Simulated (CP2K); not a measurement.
# Near-edge X-ray absorption of trimethylamine by TDDFT, part 2 of 2

Wanted: line positions and strengths at the C K edge of trimethylamine.

CP2K 2026.2; core excitations of trimethylamine by linear-response TDDFT with core-valence separation.

So far. Step 4 (GW2X correction, C K edge): Against PBEh(45%) in aug-cc-pVDZ, the leading line moves by +6.30 eV, to 290.47 eV. Step 5 (Another functional, C K edge): Against PBEh(45%) in aug-cc-pVDZ, the leading line moves by -6.52 eV, to 277.65 eV; the strength of C1's goes from 0.0092 to 0.0035, so the two may not be the same state.

### 6. Another basis, C K edge

Level of this step: core excitations by linear-response TDDFT with core-valence separation, all-electron GAPW, PBEh(45%) (CP2K).

Changed: basis from aug-cc-pVDZ to pc-2.

Contents of run.inp:

```
&GLOBAL
  PROJECT mol
  RUN_TYPE ENERGY
  PRINT_LEVEL LOW
  PREFERRED_DIAG_LIBRARY SCALAPACK
&END GLOBAL
&FORCE_EVAL
  &DFT
    BASIS_SET_FILE_NAME EMSL_BASIS_SETS
    POTENTIAL_FILE_NAME POTENTIAL
    AUTO_BASIS RI_XAS MEDIUM
    CHARGE 0
    &MGRID
      CUTOFF 300
      REL_CUTOFF 50
      NGRIDS 5
    &END MGRID
    &QS
      METHOD GAPW
    &END QS
    &POISSON
      PERIODIC NONE
      PSOLVER WAVELET
    &END POISSON
    &SCF
      SCF_GUESS ATOMIC
      EPS_SCF 1.0E-07
      MAX_SCF 60
    &END SCF
    &XC
      &XC_FUNCTIONAL
        &HYB_GGA_XC_PBEH
          _BETA 0.45
        &END HYB_GGA_XC_PBEH
      &END XC_FUNCTIONAL
      &HF
        FRACTION 0.45
        &MEMORY
          MAX_MEMORY 6000
        &END MEMORY
      &END HF
    &END XC
    &XAS_TDP
      &DONOR_STATES
        DEFINE_EXCITED BY_INDEX
        ATOM_LIST 1
        STATE_TYPES 1s
        N_SEARCH 4
        LOCALIZE
      &END DONOR_STATES
      TAMM_DANCOFF T
      N_EXCITED 30
      GRID C 150 200
      &KERNEL
        RI_REGION 3
        &XC_FUNCTIONAL
          &HYB_GGA_XC_PBEH
            _BETA 0.45
          &END HYB_GGA_XC_PBEH
        &END XC_FUNCTIONAL
        &EXACT_EXCHANGE
          FRACTION 0.45
        &END EXACT_EXCHANGE
      &END KERNEL
    &END XAS_TDP
    &LOCALIZE
    &END LOCALIZE
  &END DFT
  &SUBSYS
    &CELL
      ABC 12 12 12
      PERIODIC NONE
    &END CELL
    &TOPOLOGY
      &CENTER_COORDINATES
      &END CENTER_COORDINATES
    &END TOPOLOGY
    &COORD
      C    -0.360299    1.304274    0.304523
      N    -0.147653   -0.131916    0.470340
      C     1.269325   -0.457251    0.317894
      C    -0.949202   -0.882413   -0.494295
      H    -0.060962    1.666709   -0.705483
      H     0.223611    1.857844    1.052341
      H    -1.423005    1.542340    0.449374
      H     1.662544   -0.195228   -0.690926
      H     1.424772   -1.533637    0.473787
      H     1.860803    0.088819    1.065518
      H    -0.682465   -0.644696   -1.549373
      H    -0.803057   -1.960575   -0.341350
      H    -2.014411   -0.654269   -0.352351
    &END COORD
    &KIND C
      BASIS_SET pc-2
      POTENTIAL ALL
    &END KIND
    &KIND N
      BASIS_SET pc-2
      POTENTIAL ALL
    &END KIND
    &KIND H
      BASIS_SET pc-2
      POTENTIAL ALL
    &END KIND
  &END SUBSYS
&END FORCE_EVAL
```

Started as:

```console
> OMP_NUM_THREADS=4 cp2k.psmp -i run.inp -o run.out
```

Numbers of over 12 decimals in the logs are rounded to 6 here.

Output:

```text
 [... SCF ...]
 Total energy:                                              -174.347584
 [...]
  # Start of calculations for donor state of type 1s for atom   1 of kind C
    The following localized MO(s) have been associated with the donor state(s)
    based on the overlap with the components of a minimal STO basis:
                                             Spin   MO index     overlap(sum)
                                                1          4          0.99780
    The next best overlap for spin 1 is 0.00000 for MO with index    1
    Mulliken population analysis retricted to the associated MO(s) yields:
                                                  Spin  MO index     charge
                                                     1         4      0.998
    Calculations done:
    First singlet XAS excitation energy (eV):                284.226271
  !===========================================================================!
  !     End of TDDFPT driven X-rays absorption spectroscopy calculations      !
  !===========================================================================!
 ENERGY| Total FORCE_EVAL ( QS ) energy [hartree]           -174.347584
```

The job ended after 50 s (4 threads of Arm Neoverse V2, shared host; peak memory 2.8 GiB; 2.5 min of CPU time).

Against PBEh(45%) in aug-cc-pVDZ, the leading line moves by +0.06 eV, to 284.23 eV; the strength of C1's goes from 0.0092 to 0.0150.

```tsv
atom	energy (eV)	states	strength, one atom
C1 (bonded to N and 3 H), 3 alike	284.23	1	0.0150
	285.06	1	0.0329
	285.19	1	0.0359
	285.57	1	0.0071
```

### 7. Full TDDFT, C K edge

Changed: the Tamm–Dancoff approximation dropped. The orbitals of the earlier run with this functional and basis are copied in, so most of the SCF is skipped.

Contents of run.inp:

```
&GLOBAL
  PROJECT mol
  RUN_TYPE ENERGY
  PRINT_LEVEL LOW
  PREFERRED_DIAG_LIBRARY SCALAPACK
&END GLOBAL
&FORCE_EVAL
  &DFT
    BASIS_SET_FILE_NAME EMSL_BASIS_SETS
    POTENTIAL_FILE_NAME POTENTIAL
    AUTO_BASIS RI_XAS MEDIUM
    CHARGE 0
    &MGRID
      CUTOFF 300
      REL_CUTOFF 50
      NGRIDS 5
    &END MGRID
    &QS
      METHOD GAPW
    &END QS
    &POISSON
      PERIODIC NONE
      PSOLVER WAVELET
    &END POISSON
    &SCF
      SCF_GUESS RESTART
      EPS_SCF 1.0E-07
      MAX_SCF 60
    &END SCF
    &XC
      &XC_FUNCTIONAL
        &HYB_GGA_XC_PBEH
          _BETA 0.45
        &END HYB_GGA_XC_PBEH
      &END XC_FUNCTIONAL
      &HF
        FRACTION 0.45
        &MEMORY
          MAX_MEMORY 6000
        &END MEMORY
      &END HF
    &END XC
    &XAS_TDP
      &DONOR_STATES
        DEFINE_EXCITED BY_INDEX
        ATOM_LIST 1
        STATE_TYPES 1s
        N_SEARCH 4
        LOCALIZE
      &END DONOR_STATES
      TAMM_DANCOFF F
      N_EXCITED 30
      GRID C 150 200
      &KERNEL
        RI_REGION 3
        &XC_FUNCTIONAL
          &HYB_GGA_XC_PBEH
            _BETA 0.45
          &END HYB_GGA_XC_PBEH
        &END XC_FUNCTIONAL
        &EXACT_EXCHANGE
          FRACTION 0.45
        &END EXACT_EXCHANGE
      &END KERNEL
    &END XAS_TDP
    &LOCALIZE
    &END LOCALIZE
  &END DFT
  &SUBSYS
    &CELL
      ABC 12 12 12
      PERIODIC NONE
    &END CELL
    &TOPOLOGY
      &CENTER_COORDINATES
      &END CENTER_COORDINATES
    &END TOPOLOGY
    &COORD
      C    -0.360299    1.304274    0.304523
      N    -0.147653   -0.131916    0.470340
      C     1.269325   -0.457251    0.317894
      C    -0.949202   -0.882413   -0.494295
      H    -0.060962    1.666709   -0.705483
      H     0.223611    1.857844    1.052341
      H    -1.423005    1.542340    0.449374
      H     1.662544   -0.195228   -0.690926
      H     1.424772   -1.533637    0.473787
      H     1.860803    0.088819    1.065518
      H    -0.682465   -0.644696   -1.549373
      H    -0.803057   -1.960575   -0.341350
      H    -2.014411   -0.654269   -0.352351
    &END COORD
    &KIND C
      BASIS_SET aug-cc-pVDZ
      POTENTIAL ALL
    &END KIND
    &KIND N
      BASIS_SET aug-cc-pVDZ
      POTENTIAL ALL
    &END KIND
    &KIND H
      BASIS_SET aug-cc-pVDZ
      POTENTIAL ALL
    &END KIND
  &END SUBSYS
&END FORCE_EVAL
```

Output:

```text
 [... SCF ...]
 Total energy:                                              -174.301383
 [...]
  # Start of calculations for donor state of type 1s for atom   1 of kind C
    The following localized MO(s) have been associated with the donor state(s)
    based on the overlap with the components of a minimal STO basis:
                                             Spin   MO index     overlap(sum)
                                                1          4          0.99435
    The next best overlap for spin 1 is 0.00000 for MO with index    1
    Mulliken population analysis retricted to the associated MO(s) yields:
                                                  Spin  MO index     charge
                                                     1         4      0.994
    Calculations done:
    First singlet XAS excitation energy (eV):                284.166201
  !===========================================================================!
  !     End of TDDFPT driven X-rays absorption spectroscopy calculations      !
  !===========================================================================!
 ENERGY| Total FORCE_EVAL ( QS ) energy [hartree]           -174.301383
```

It took 13 s on 4 threads; peak memory 1.7 GiB; 34 s of CPU time.

Against PBEh(45%) in aug-cc-pVDZ, the leading lines stay where they were.

### 8. A changed run, C K edge

In this try the input is made faulty on purpose, to show what that does.

Contents of run.inp:

```
&GLOBAL
  PROJECT mol
  RUN_TYPE ENERGY
  PRINT_LEVEL LOW
  PREFERRED_DIAG_LIBRARY SCALAPACK
&END GLOBAL
&FORCE_EVAL
  &DFT
    BASIS_SET_FILE_NAME EMSL_BASIS_SETS
    POTENTIAL_FILE_NAME POTENTIAL
    AUTO_BASIS RI_XAS MEDIUM
    CHARGE 0
    &MGRID
      CUTOFF 300
      REL_CUTOFF 50
      NGRIDS 5
    &END MGRID
    &QS
      METHOD GAPW
    &END QS
    &POISSON
      PERIODIC NONE
      PSOLVER WAVELET
    &END POISSON
    &SCF
      SCF_GUESS ATOMIC
      EPS_SCF 1.0E-07
      MAX_SCF 60
    &END SCF
    &XC
      &XC_FUNCTIONAL
        &HYB_GGA_XC_PBEH
          _BETA 0.45
        &END HYB_GGA_XC_PBEH
      &END XC_FUNCTIONAL
      &HF
        FRACTION 0.45
        &MEMORY
          MAX_MEMORY 6000
        &END MEMORY
      &END HF
    &END XC
    &XAS_TDP
      &DONOR_STATES
        DEFINE_EXCITED BY_INDEX
        ATOM_LIST 1
        STATE_TYPES 1s
        N_SEARCH 4
        LOCALIZE
      &END DONOR_STATES
      TAMM_DANCOFF T
      N_EXCITED 30
      GRID C 150 200
      &KERNEL
        RI_REGION 3
        &XC_FUNCTIONAL
          &HYB_GGA_XC_PBEH
            _BETA 0.45
          &END HYB_GGA_XC_PBEH
        &END XC_FUNCTIONAL
        &EXACT_EXCHANGE
          FRACTION 0.45
        &END EXACT_EXCHANGE
      &END KERNEL
    &END XAS_TDP
    &LOCALIZE
    &END LOCALIZE
  &END DFT
  &SUBSYS
    &CELL
      ABC 12 12 12
      PERIODIC NONE
    &END CELL
    &TOPOLOGY
      &CENTER_COORDINATES
      &END CENTER_COORDINATES
    &END TOPOLOGY
    &COORD
      C    -0.360299    1.304274    0.304523
      N    -0.147653   -0.131916    0.470340
      C     1.269325   -0.457251    0.317894
      C    -0.949202   -0.882413   -0.494295
      H    -0.060962    1.666709   -0.705483
      H     0.223611    1.857844    1.052341
      H    -1.423005    1.542340    0.449374
      H     1.662544   -0.195228   -0.690926
      H     1.424772   -1.533637    0.473787
      H     1.860803    0.088819    1.065518
      H    -0.682465   -0.644696   -1.549373
      H    -0.803057   -1.960575   -0.341350
      H    -2.014411   -0.654269   -0.352351
    &END COORD
    &KIND C
      BASIS_SET 3-21G*
      POTENTIAL ALL
    &END KIND
    &KIND N
      BASIS_SET 3-21G*
      POTENTIAL ALL
    &END KIND
    &KIND H
      BASIS_SET 3-21G*
      POTENTIAL ALL
    &END KIND
  &END SUBSYS
&END FORCE_EVAL
```

Output:

```text
 [... SCF ...]
 Total energy:                                              -173.331657
 [...]
  # Start of calculations for donor state of type 1s for atom   1 of kind C
    The following localized MO(s) have been associated with the donor state(s)
    based on the overlap with the components of a minimal STO basis:
                                             Spin   MO index     overlap(sum)
                                                1          4          0.99403
    The next best overlap for spin 1 is 0.00000 for MO with index    1
    Mulliken population analysis retricted to the associated MO(s) yields:
                                                  Spin  MO index     charge
                                                     1         4      0.995
    Calculations done:
    First singlet XAS excitation energy (eV):                284.192737
  !===========================================================================!
  !     End of TDDFPT driven X-rays absorption spectroscopy calculations      !
  !===========================================================================!
 ENERGY| Total FORCE_EVAL ( QS ) energy [hartree]           -173.331657
```

The job ended after 19 s (4 threads; peak memory 1.1 GiB).

The input has a fault: the basis is far too small. Against PBEh(45%) in aug-cc-pVDZ, the leading line moves by +0.02 eV, to 284.19 eV; the strength of C1's goes from 0.0092 to 0.0311, so the two may not be the same state. The next line of C1 over the strength cut lies 0.74 eV higher, against 0.82.

```tsv
atom	energy (eV)	states	strength, one atom
C1 (bonded to N and 3 H), 3 alike	284.19	1	0.0311
	284.93	1	0.0439
	285.19	1	0.0506
	286.17	1	0.0071
```

### 9. The C K edge level by level

```tsv
level	exact exchange (%)	C1 (eV)
PBE0	25	277.65
PBEh(45%)	45	284.17
PBEh(45%) + GW2X	45	290.47
```

Leading lines.

### 10. Outcome

```yaml
c_1s_ionisation_energy_pbeh_45_gw2x: C1 292.50 eV
c_k_edge_leading_lines_pbeh_45_gw2x: C1 290.47 eV
```

In words: At the C K edge the leading line of C1 moves from 277.6 eV (PBE0) to 284.2 eV (PBEh(45%)); with GW2X it lies at 290.5 eV (PBEh(45%)). Lines are vertical, at one geometry, with no vibrational structure. GW2X ionisation energies and lines can be off by 1 to 2 eV either way, and a good line position may hide errors that cancel. These values hold no scalar relativity, about 0.1 eV for C 1s. Rydberg lines, and the discretised continuum above threshold, depend on the basis and the box.

[Banner, clock and machine lines of the logs are left out without a mark of their own.]

[Logs are printed without paths, hosts, clocks, repeated set-up lines and the standing remarks that a program may print on its own settings, such as how far it seeks lower states.]

[Hosts, paths, dates, database ids (printed as entryN), source tags and the programs' standing remarks are cut or masked in the printed files.]
